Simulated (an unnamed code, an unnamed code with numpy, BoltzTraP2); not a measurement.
# What limits the mobility in Ca2TeS (invented, started as alpha-NaFeO2), part 2 of 2

Aim: how strongly do carriers in Ca2TeS (invented, started as alpha-NaFeO2) couple to the lattice, and what mobility can be expected? The cell was relaxed beforehand at this level; its volume lies 4.3 % under that of the starting entry.

unnamed code; DFT PBEsol, scalar-relativistic, plane waves, PAW.

So far. Step 4 (Deformation potentials): One per cent more volume, by uniform scaling, moves the gap of 1.16 eV by +33 meV. Step 5 (Zone-centre phonons and dielectric response): The ions raise the dielectric constant from 6.28 to 12.7, as means over the axes. At Γ itself the modes leave out the LO-TO term; with it the longitudinal polar modes lie above their transverse partners.

## 6. Models fed with these numbers (continued)

Parabolic valleys; elastic rates added, polar scattering with in-scattering (Rode's ladder). Holes at 300 K, model:

```
n = N_ionised (cm^-3)  mobility (cm²/Vs)  |S| (uV/K)  conductivity (S/cm)  power factor (uW/cm K²)
              1.00e15               57.9        1048              0.00928                   0.0102
              1.00e16               57.5         850               0.0922                   0.0666
              1.00e17               55.6         654                0.891                    0.381
              1.00e18               49.1         465                 7.86                      1.7
              1.00e19               40.4         283                 64.7                     5.17
              1.00e20               37.1         122                  594                     8.85
```

Isotropic Froehlich model, one effective LO mode; binding, v, w, mass and radius near 0 K, while the mobility takes v and w at 300 K. Polarons, by row:

```
 carrier  Froehlich alpha  alpha hw (meV)  Feynman binding energy (meV)     v     w  model mass v²/w² (band masses)  radius (Å)  Hellwarth mobility at 300 K (cm²/Vs)
electron              1.1            37.7                          38.4  3.07   2.8                             1.2        37.2                                  74.5
    hole             1.24            42.4                          43.3  3.09  2.78                            1.23        31.1                                  40.1
```

300 K, model. The mobility by carriers; values in cm²/Vs:

```
carriers (cm^-3)  electron, mobility  hole, mobility
          1.0e15                 104            57.9
          1.0e16                 103            57.5
          1.0e17                98.8            55.6
          1.0e18                86.3            49.1
          1.0e19                71.7            40.4
          1.0e20                66.3            37.1
```

Models at n = N_ionised = 1e16 cm^-3; no intervalley or optical deformation scattering. The electron mobility by temperature; values in cm²/Vs:

```
temperature (K)  Hellwarth polaron  acoustic  polar optical  impurity  total
            100                564      7680           2460     17300   1440
            150                200      4180            555     27900    451
            200                122      2720            250     39400    220
            300               74.5      1480            112     65000    103
            400               57.7       961           76.9     93300   70.4
            500                 49       688             62     1.2e5   56.1
            700               39.6       415           48.6     1.9e5   42.4
```

Models at n = N_ionised = 1e16 cm^-3; no intervalley or optical deformation scattering. Table of hole mobility by temperature; values in cm²/Vs:

```
temperature (K)  Hellwarth polaron  acoustic  polar optical  impurity  total
            100                302      5050           1360     11700    851
            150                107      2750            306     18800    257
            200               65.4      1790            138     26700    124
            300               40.1       973           61.9     44200   57.5
            400               31.1       632           42.4     63600   39.4
            500               26.5       452           34.3     84600   31.4
            700               21.5       273           26.8     1.3e5   23.9
```

Formulas: α = (e²/4πε₀ħ)(1/ε∞ − 1/ε₀)√(m/2ħω) with the density-of-states mass of one valley; Feynman's variational v and w at temperature (Ōsaka), with Hellwarth's mobility on the conductivity mass; acoustic rate ∝ D² kT g(E)/C; Brooks–Herring impurities; elastic rates added at each energy, and the polar term solved with its in-scattering on Rode's ladder of energies E ± ħω; hydrogenic level 13.6 eV · m/ε₀² on the conductivity mass. The relaxation-time rows were computed again from the same inputs, since a first pass had left out the in-scattering and read low.

The models took:

| Quantity | Value |
| --- | --- |
| masses from | DFT PBEsol, scalar-relativistic, plane waves, PAW  |
| coupling from | DFT PBEsol, scalar-relativistic, plane waves, PAW  |
| ε∞ | 6.278  |
| ε static | 12.74  |
| LO energy | 34.28 meV, effective (Hellwarth-Biaggio B) |
| longitudinal modulus | 87.1 GPa |
| potential reference | deepest semicore band  |
| electron DOS mass | 0.467 m_e, one valley and band |
| electron conductivity mass | 0.366 m_e |
| electron valleys or bands | 3  |
| electron deformation potential | 5.55 eV (0.5 at least) |
| hole DOS mass | 0.592 m_e, one valley and band |
| hole conductivity mass | 0.588 m_e |
| hole valleys or bands | 2  |
| hole deformation potential | 4.52 eV (0.5 at least) |

## 7. Summary of results

| Quantity | Value |
| --- | --- |
| electron polaron | α = 1.1, binding 38.4 meV, Hellwarth mobility (polar modes) 74.5 cm²/Vs at 300 K |
| hole polaron | α = 1.24, binding 43.3 meV, Hellwarth mobility (polar modes) 40.1 cm²/Vs at 300 K |
| electron mobility, model, 300 K, 1e17 cm⁻³ | 98.8 cm²/Vs |
| hole mobility, model, 300 K, 1e17 cm⁻³ | 55.6 cm²/Vs |
| electron hydrogenic level | 30.7 meV, effective-mass donor or acceptor, conductivity mass and static constant |
| electron bohr radius | 18.4 Å |
| hole hydrogenic level | 49.3 meV, effective-mass donor or acceptor, conductivity mass and static constant |
| hole bohr radius | 11.5 Å |
| Fröhlich estimate of the gap shift | -80.1 meV, zero-point, weak-coupling estimate |
| Wannier exciton binding | 77.9, 18.9 meV, with eps_inf and with eps_static |

The relaxation-time mobilities include in-scattering, computed again from the inputs after a first pass without it. Both carriers couple with intermediate strength, and form large polarons of raised mass. The continuum model cannot tell whether a carrier traps itself on a few atoms, as holes do in many halides and oxides. Two models stand side by side: the polaron model dresses the carrier and counts polar modes alone, while the relaxation-time model keeps the bare mass and adds acoustic and impurity scattering, so their mobilities need not agree. Hellwarth's formula also reads low where kT is well under the phonon energy, by about 3kT/2ħω. For electrons at 300 K and 1e16 cm⁻³ the polar optical scattering limits the model's mobility. For holes at 300 K and 1e16 cm⁻³ the polar optical scattering limits the model's mobility. The masses differ strongly by direction, which one averaged mobility hides. These are closed-form models on parabolic, isotropic bands, good for trends. They leave out intervalley, optical deformation and piezoelectric scattering, so where polar coupling is weak the mobilities can be several times too high, for holes up to ten times. Semilocal functionals usually give gaps that are too small, and light masses that are too light along with them. Spin–orbit coupling is left out, which can shift and split bands of the heavier elements. The structure was built on a prototype and is not known to exist; its stability against other structures was not tested.

Measured cost of this study's runs, whether or not they are used above (unnamed code, PBEsol, Ca2TeS, 4 atoms, k-mesh 9×9×9, cutoff 420 eV), all on 2 threads of Arm Neoverse V1, shared host:

| run | wall time |
| --- | --- |
| cell relaxation | 15 s |
| SCF and states at listed k-points, from a saved state | 11 s |
| DFPT phonons | 9 min |

[Launcher and loader lines and one remark on files are left out of these logs.]

[Logs are printed without paths, hosts, clocks, repeated set-up lines and the standing remarks that a program may print on its own settings, such as how far it seeks lower states.]

[Hosts, paths, dates, database ids (printed as entryN), source tags and the programs' standing remarks are cut or masked in the printed files.]
